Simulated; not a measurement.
Computed results, one entry a study.

## Stack of 1T-MgI2 under antimonene, shifted by a third of the diagonal in a perpendicular field

The cell holds 5 atoms: 2 I, 1 Mg and 2 Sb. Its edges and angles: a = 4.105 Å, b = 4.105 Å, c = 26.406 Å, α = 90.0°, β = 90.0°, γ = 120.0°. Regions: layer 1: 1T-MgI2, 3 atoms (2 I and 1 Mg); layer 2: antimonene, 2 atoms (2 Sb). Vacuum lies along c.

```
method                                     : plane-wave DFT, PBE-D3(BJ), built-in PAW (and 1 further level or step)
program                                    : unnamed code
settings of one run                        : cutoff 420 eV, 12×12×1 k-mesh, smearing width 0.02585 eV, 2 layers, stack of 1T-MgI2 under antimonene, shifted by a third of the diagonal, PAW set soft 2
cost                                       : 4 runs, 9.1 min in all on 2 threads of Intel Xeon at 2.70GHz, shared host (the runs of this entry)
notes                                      : The program’s warnings: xc potential rough in thin density. Semilocal functionals give gaps that are too small, and excitons are not included. Spin-orbit coupling is left out, which matters for the bands of elements this heavy.
gap without field                          : 1.35 eV
ionisation energy, upper face              : 4.84 eV
electron affinity, upper face              : 3.49 eV
step between the vacuum levels             : 0.274 eV
equivalent conductor thickness, atoms held : 9.70 Å
```

The induced dipole equals that of a perfect conductor 9.70 Å thick, while the outer atoms lie 8.41 Å apart; an out-of-plane ε follows only once a thickness t is chosen, by 1 − 1/ε = 9.70 Å / t. The two faces differ: the vacuum level above lies 0.27 eV higher than the one below.

[Logs are printed without paths, hosts, clocks, repeated set-up lines and the standing remarks that a program may print on its own settings, such as how far it seeks lower states.]

[Hosts, paths, dates, database ids (printed as entryN), source tags and the programs' standing remarks are cut or masked in the printed files.]

[Maps of the electrostatic potential energy from the program leave out the sawtooth potential of an applied field or a dipole correction, so their vacuum need not be flat; planar profiles and work functions include it.]
